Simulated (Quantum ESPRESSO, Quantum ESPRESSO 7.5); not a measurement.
## 1T-PtTe2, layer by layer

What does each added layer of 1T-PtTe2 bring in screening, and what does it do to the gap?

Program: Quantum ESPRESSO 7.5. Level of theory: plane-wave DFT, PBE, GBRV ultrasoft pseudopotentials (geometry by pw.x at PBE-D3(BJ), GBRV ultrasoft). Results are calculated unless marked as measured.

## (1) The structure

The cell holds 3 atoms: 2 Te and 1 Pt. Cell: a = 4.020 Å, b = 4.020 Å, c = 19.448 Å, α = 90.0°, β = 90.0°, γ = 120.0°. It derives from PtTe2. Vacuum lies along c.

## (2) Variable-cell relaxation, 1 layer

Cell and atoms are relaxed with a D3(BJ) correction; only the in-plane cell moves (cell_dofree = 2Dxy), and the cutoff is raised for the stress.

n1.relax.in reads:

```
&control
  prefix = 'n1.relax'
  outdir = './out'
  pseudo_dir = './pseudo'
  nstep = 50
  forc_conv_thr = 0.0004
  calculation = 'vc-relax'
  etot_conv_thr = 1e-06
/
&system
  ibrav = 0
  nat = 3
  ntyp = 2
  ecutwfc = 50
  ecutrho = 250
  vdw_corr = 'grimme-d3'
  dftd3_version = 4
  occupations = 'smearing'
  smearing = 'fd'
  degauss = 0.004
/
&electrons
  conv_thr = 1e-09
  mixing_beta = 0.4
  electron_maxstep = 120
  mixing_mode = 'plain'
/
&ions
/
&cell
  cell_dofree = '2Dxy'
  press_conv_thr = 0.3
/
ATOMIC_SPECIES
  Te  127.6000  te_pbe_v1.uspp.F.UPF
  Pt  195.0840  pt_pbe_v1.4.uspp.F.UPF
CELL_PARAMETERS angstrom
  4.02000000000000 0.00000000000000 0.00000000000000
  -2.01000000000000 3.48142212321344 0.00000000000000
  0.00000000000000 0.00000000000000 19.44832677557552
ATOMIC_POSITIONS crystal
  Te  0.666666666667 0.333333333333 0.437055593424
  Pt  0.000000000000 0.000000000000 0.500000000000
  Te  0.333333333333 0.666666666667 0.562944406576
K_POINTS automatic
  6 6 1 0 0 0
```

Command:

```console
$ OMP_NUM_THREADS=1 mpirun -n 4 pw.x -nk 2 -in n1.relax.in > n1.relax.out
```

The log of the run:

```text
Program PWSCF v.7.5 starts
[citation notice left out]

     Parallel version (MPI & OpenMP), running on       4 processor cores
     Number of MPI processes:                 4
     Threads/MPI process:                     1

     MPI processes distributed on     1 nodes
[...]
Current dimensions of program PWSCF are:
     Max number of different atomic species (ntypx) = 10
     Max number of k-points (npk) =  40000
     Max angular momentum in pseudopotentials (lmaxx) =  4
     Message from routine setup:
     using ibrav=0 with symmetry is DISCOURAGED, use correct ibrav instead

     K-points division:     npool     =       2
     R & G space division:  proc/nbgrp/npool/nimage =       2
     Subspace diagonalization in iterative solution of the eigenvalue problem:
     a serial algorithm will be used

     Parallelization info
     --------------------
     sticks:   dense  smooth     PW     G-vecs:    dense   smooth      PW
     Min         501     402    117                61273    43844    6869
     Max         502     403    118                61282    43849    6870
     Sum        1003     805    235               122555    87693   13739

     Using Slab Decomposition

     bravais-lattice index     =            0
     lattice parameter (alat)  =       7.5967  a.u.
     unit-cell volume          =    1836.7988 (a.u.)^3
     number of atoms/cell      =            3
     number of atomic types    =            2
     number of electrons       =        28.00
     number of Kohn-Sham states=           18
     kinetic-energy cutoff     =      50.0000  Ry
     charge density cutoff     =     250.0000  Ry
     scf convergence threshold =      1.0E-09
     mixing beta               =       0.4000
     number of iterations used =            8  plain     mixing
     energy convergence thresh.=      1.0E-06
     force convergence thresh. =      4.0E-04
     press convergence thresh. =      3.0E-01
     Exchange-correlation=  SLA  PW   PBX  PBC
                           (   1   4   3   4   0   0   0)
     nstep                     =           50

     celldm(1)=   7.596699  celldm(2)=   0.000000  celldm(3)=   0.000000
     celldm(4)=   0.000000  celldm(5)=   0.000000  celldm(6)=   0.000000

     crystal axes: (cart. coord. in units of alat)
               a(1) = (   1.000000   0.000000   0.000000 )
               a(2) = (  -0.500000   0.866025   0.000000 )
               a(3) = (   0.000000   0.000000   4.837892 )

     reciprocal axes: (cart. coord. in units 2 pi/alat)
               b(1) = (  1.000000  0.577350 -0.000000 )
               b(2) = (  0.000000  1.154701  0.000000 )
               b(3) = (  0.000000 -0.000000  0.206702 )

     PseudoPot. # 1 for Te read from file:
     ./pseudo/te_pbe_v1.uspp.F.UPF
     Pseudo is Ultrasoft + core correction, Zval =  6.0
     Generated by new atomic code, or converted to UPF format
     Using radial grid of  891 points,  5 beta functions with:
                l(1) =   0
                l(2) =   0
                l(3) =   1
                l(4) =   1
                l(5) =   2
     Q(r) pseudized with  6 coefficients,  rinner =    1.800   1.800   1.800
                                                       1.800   1.800

     PseudoPot. # 2 for Pt read from file:
     ./pseudo/pt_pbe_v1.4.uspp.F.UPF
     Pseudo is Ultrasoft + core correction, Zval = 16.0
     Generated by new atomic code, or converted to UPF format
     Using radial grid of  985 points,  6 beta functions with:
                l(1) =   0
                l(2) =   0
                l(3) =   1
                l(4) =   1
                l(5) =   2
                l(6) =   2
     Q(r) pseudized with  8 coefficients,  rinner =    1.300   1.300   1.300
                                                       1.300   1.300

     atomic species   valence    mass     pseudopotential
     Te                6.00   127.60000     Te( 1.00)
     Pt               16.00   195.08400     Pt( 1.00)

     12 Sym. Ops., with inversion, found

   Cartesian axes

     site n.     atom                  positions (alat units)
         1        Te     tau(   1) = (   0.5000000   0.2886751   2.1144279  )
         2        Pt     tau(   2) = (   0.0000000   0.0000000   2.4189461  )
         3        Te     tau(   3) = (  -0.0000000   0.5773503   2.7234644  )

     --------------------------------------------
     DFT-D3 Dispersion Correction (3-body terms):
     --------------------------------------------
       Reference C6 values for interpolation:

         atom   Coordination number   C6
         Te         0.000           851.07
         Te         0.981           850.20
         Te         1.964           837.16
         Pt         0.000           782.29
         Pt         1.919           692.72
         Pt         6.667           673.75

       Values used:

         atom   Coordination number  R0_AB[au]  C6      C8
         Te         4.370            3.676    837.16  84978.05
         Pt         5.869            3.168    673.75  70061.90
         Te         4.370            3.676    837.16  84978.05

         Molecular C6 ( Ry / a.u.^6 ) =      7018.13

     number of k points=     7  Fermi-Dirac smearing, width (Ry)=  0.0040
                       cart. coord. in units 2pi/alat
        k(    1) = (   0.0000000   0.0000000   0.0000000), wk =   0.0555556
        k(    2) = (   0.0000000   0.1924501   0.0000000), wk =   0.3333333
        k(    3) = (   0.0000000   0.3849002   0.0000000), wk =   0.3333333
        k(    4) = (   0.0000000  -0.5773503   0.0000000), wk =   0.1666667
        k(    5) = (   0.1666667   0.2886751   0.0000000), wk =   0.3333333
        k(    6) = (   0.1666667   0.4811252   0.0000000), wk =   0.6666667
        k(    7) = (   0.3333333   0.5773503   0.0000000), wk =   0.1111111

     Dense  grid:   122555 G-vectors     FFT dimensions: (  40,  40, 192)

     Smooth grid:    87693 G-vectors     FFT dimensions: (  36,  36, 180)

     Estimated max dynamical RAM per process >     148.27 MB

     Estimated total dynamical RAM >     563.14 MB

     Initial potential from superposition of free atoms

     starting charge      27.4996, renormalised to      28.0000

     negative rho (up, down):  1.832E-01 0.000E+00
     Starting wfcs are   20 randomized atomic wfcs

     total cpu time spent up to now is        1.1 secs

     per-process dynamical memory:    58.0 Mb

     Self-consistent Calculation

     iteration #  1     ecut=    50.00 Ry     beta= 0.40
     Davidson diagonalization with overlap
     ethr =  1.00E-02,  avg # of iterations =  5.3

[...]
number of bfgs steps    =   2

     enthalpy           old  =    -263.8250222685 Ry
     enthalpy           new  =    -263.8329910506 Ry

     CASE: enthalpy          _new < enthalpy          _old

     new trust radius        =       0.0828167349 bohr
     new conv_thr            =       0.0000000007 Ry

     new unit-cell volume =   1876.44072 a.u.^3 (   278.05983 Ang^3 )
     density =      2.68904 g/cm^3

CELL_PARAMETERS (angstrom)
   4.063148420  -0.000000000   0.000000000
  -2.031574210   3.518789751   0.000000000
   0.000000000   0.000000000  19.448326776

ATOMIC_POSITIONS (crystal)
Te               0.6666666667        0.3333333333        0.4301417264
Pt              -0.0000000000       -0.0000000000        0.5000000000
Te               0.3333333333        0.6666666667        0.5698582736

[...]
NEW-OLD atomic charge density approx. for the potential
     New effective cutoffs (rho, wfc):  249.20   49.91

     negative rho (up, down):  1.728E-01 0.000E+00

     total cpu time spent up to now is       40.4 secs

     per-process dynamical memory:    64.7 Mb

[...]
!    total energy              =    -263.83557748 Ry
[...]
Total force =     0.008167     Total SCF correction =     0.000005
[...]
number of bfgs steps    =   3
[...]
new trust radius        =       0.0185611900 bohr
[...]
!    total energy              =    -263.83583155 Ry
[...]
Total force =     0.003311     Total SCF correction =     0.000020
[...]
number of bfgs steps    =   4
[...]
new trust radius        =       0.0204173090 bohr
[...]
!    total energy              =    -263.83617161 Ry
[...]
Total force =     0.000630     Total SCF correction =     0.000003
[...]
number of bfgs steps    =   5
[...]
new trust radius        =       0.0306259636 bohr
[...]
!    total energy              =    -263.83664138 Ry
[...]
Total force =     0.003987     Total SCF correction =     0.000006
[...]
number of bfgs steps    =   6
[...]
new trust radius        =       0.0459389453 bohr
[...]
!    total energy              =    -263.83712097 Ry
[...]
Total force =     0.005623     Total SCF correction =     0.000000
[...]
number of bfgs steps    =   7
[...]
new trust radius        =       0.0526904271 bohr
[...]
!    total energy              =    -263.83738455 Ry
[...]
Total force =     0.003876     Total SCF correction =     0.000009
[...]
number of bfgs steps    =   8
[...]
new trust radius        =       0.0050120025 bohr
[...]
!    total energy              =    -263.83741279 Ry
[...]
Total force =     0.001644     Total SCF correction =     0.000004
[...]
number of bfgs steps    =   9
[...]
new trust radius        =       0.0057748783 bohr
[...]
!    total energy              =    -263.83741913 Ry
[...]
Total force =     0.000036     Total SCF correction =     0.000008
[...]
number of bfgs steps    =  10
[...]
new trust radius        =       0.0006081152 bohr
[...]
!    total energy              =    -263.83741917 Ry
[...]
Total force =     0.000001     Total SCF correction =     0.000003
[...]
Self-consistent Calculation

     iteration #  1     ecut=    50.00 Ry     beta= 0.40
     Davidson diagonalization with overlap
     c_bands:  2 eigenvalues not converged
     c_bands:  2 eigenvalues not converged
     c_bands:  1 eigenvalues not converged
     ethr =  1.00E-06,  avg # of iterations = 18.6

     negative rho (up, down):  1.726E-01 0.000E+00

     total cpu time spent up to now is      146.5 secs

     total energy              =    -263.05928040 Ry
     estimated scf accuracy    <       1.97475877 Ry

[...]
iteration # 14     ecut=    50.00 Ry     beta= 0.40
[...]
negative rho (up, down):  1.728E-01 0.000E+00

[...]
End of self-consistent calculation

          k = 0.0000 0.0000 0.0000 ( 10901 PWs)   bands (ev):

   -53.6174 -53.6174 -53.5804 -13.3868 -11.4779  -5.6594  -5.5798  -5.5798
    -3.8566  -3.8566  -2.4930  -1.2764  -0.5223  -0.5223   1.7966   1.7966
     3.1833   3.5080

          k = 0.0000 0.1939 0.0000 ( 10841 PWs)   bands (ev):

   -53.6185 -53.6176 -53.5802 -13.0931 -11.4598  -5.6454  -5.4460  -5.4043
    -4.1720  -3.9569  -2.9800  -1.2761  -0.9047  -0.8086   0.4253   1.4950
     3.7344   4.0104

          k = 0.0000 0.3877 0.0000 ( 10827 PWs)   bands (ev):

   -53.6208 -53.6182 -53.5798 -12.3465 -11.4578  -5.9547  -5.2467  -5.2127
    -4.6013  -3.8717  -3.3702  -2.4746  -1.7624  -1.5469   0.6372   1.4352
     2.8374   4.6182

          k =-0.0000-0.5816 0.0000 ( 10750 PWs)   bands (ev):

   -53.6220 -53.6185 -53.5796 -11.7125 -11.6030  -6.7214  -5.2176  -4.6774
    -4.5562  -3.4458  -3.3887  -3.1167  -2.5514  -2.2321   1.1087   1.4892
     2.5616   4.3825

          k = 0.1679 0.2908 0.0000 ( 10845 PWs)   bands (ev):

   -53.6200 -53.6183 -53.5799 -12.5678 -11.4460  -5.5924  -5.4219  -5.1111
    -4.4870  -4.3456  -3.3637  -1.8830  -1.8777  -0.9154   0.4331   0.7791
     4.2017   4.4447

          k = 0.1679 0.4846 0.0000 ( 10774 PWs)   bands (ev):

   -53.6214 -53.6191 -53.5796 -11.8354 -11.4875  -6.2991  -5.4111  -4.9145
    -4.3561  -4.2195  -3.3947  -3.0680  -2.3828  -1.7095   0.4390   1.0646
     3.4570   5.0775

[...]
the Fermi energy is    -0.1135 ev

!    total energy              =    -263.83739614 Ry
     estimated scf accuracy    <          1.2E-12 Ry
     smearing contrib. (-TS)   =      -0.00000490 Ry
     internal energy E=F+TS    =    -263.83739125 Ry

     The total energy is F=E-TS. E is the sum of the following terms:
     one-electron contribution =    -874.97132597 Ry
     hartree contribution      =     441.04662717 Ry
     xc contribution           =     -85.76953198 Ry
     ewald contribution        =     255.93169041 Ry
     DFT-D3 Dispersion         =      -0.07485088 Ry

     convergence has been achieved in  14 iterations

     negative rho (up, down):  1.728E-01 0.000E+00

     Forces acting on atoms (cartesian axes, Ry/au):

     atom    1 type  1   force =     0.00000000   -0.00000000   -0.00000118
     atom    2 type  2   force =    -0.00000000   -0.00000000    0.00000000
     atom    3 type  1   force =    -0.00000000   -0.00000000    0.00000118

     Total force =     0.000002     Total SCF correction =     0.000001
     SCF correction compared to forces is large: reduce conv_thr to get better values

     Computing stress (Cartesian axis) and pressure

     negative rho (up, down):  1.728E-01 0.000E+00
          total   stress  (Ry/bohr**3)                   (kbar)     P=       -0.05
  -0.00000006  -0.00000000   0.00000000           -0.01       -0.00        0.00
  -0.00000000  -0.00000006   0.00000000           -0.00       -0.01        0.00
   0.00000000   0.00000000  -0.00000098            0.00        0.00       -0.14

[...]
=------------------------------------------------------------------------------=
   JOB DONE.
=------------------------------------------------------------------------------=
```

Wall time 2.7 min (4 MPI ranks of Arm Neoverse V1, shared host); peak memory 0.71 GiB; 11 min of CPU time.

The steps of the relaxation:

```
step  energy less that of the first step (eV)  largest force (eV/Å)  volume (Å³)
   1                                   0.0000                2.0971       272.19
   2                                  -0.1805                1.3780       274.66
   3                                  -0.2889                0.6908       276.82
   4                                  -0.3241                0.1485       278.06
   5                                  -0.3275                0.0602       277.68
   6                                  -0.3322                0.0115       276.65
   7                                  -0.3386                0.0725       274.69
   8                                  -0.3451                0.1022       271.77
   9                                  -0.3487                0.0705       268.44
  10                                  -0.3491                0.0299       268.12
  11                                  -0.3491                0.0007       268.21
  12                                  -0.3492                0.0000       268.25
  13                                  -0.3488                0.0000       268.25
```

```csv
cell as run,before,after,change
a (Å),4.020,3.991,-0.7 %
b (Å),4.020,3.991,-0.7 %
```

The atoms that moved most (Å, along periodic axes as changes of fractional coordinates times the final cell, across vacuum about the mean position):

```
atom     dx     dy      dz  length
 Te1  0.000  0.000  -0.187   0.187
 Te3  0.000  0.000   0.187   0.187
```

The relaxed structure:

```xyz
3
Lattice="3.9908 0.0000 0.0000 -1.9954 3.4561 0.0000 0.0000 0.0000 19.4483" Properties=species:S:1:pos:R:3
Te    1.9954    1.1520    8.3128
Pt    0.0000    0.0000    9.7242
Te    0.0000    2.3041   11.1355
```

 The last row is no step: it is a fresh SCF in the final cell with a new plane-wave basis, +0 meV from the row before.

Read from the output:

```
free energy  : -3589.6906 eV
Fermi energy : -0.1135 eV
```

[end of part 1 of 7]

[Logs are printed without paths, hosts, clocks, repeated set-up lines and the standing remarks that a program may print on its own settings, such as how far it seeks lower states.]

[Hosts, paths, dates, database ids (printed as entryN), source tags and the programs' standing remarks are cut or masked in the printed files.]

[Maps of the electrostatic potential energy from the unnamed code leave out the sawtooth potential of an applied field or a dipole correction, so their vacuum need not be flat; planar profiles and work functions include it.]
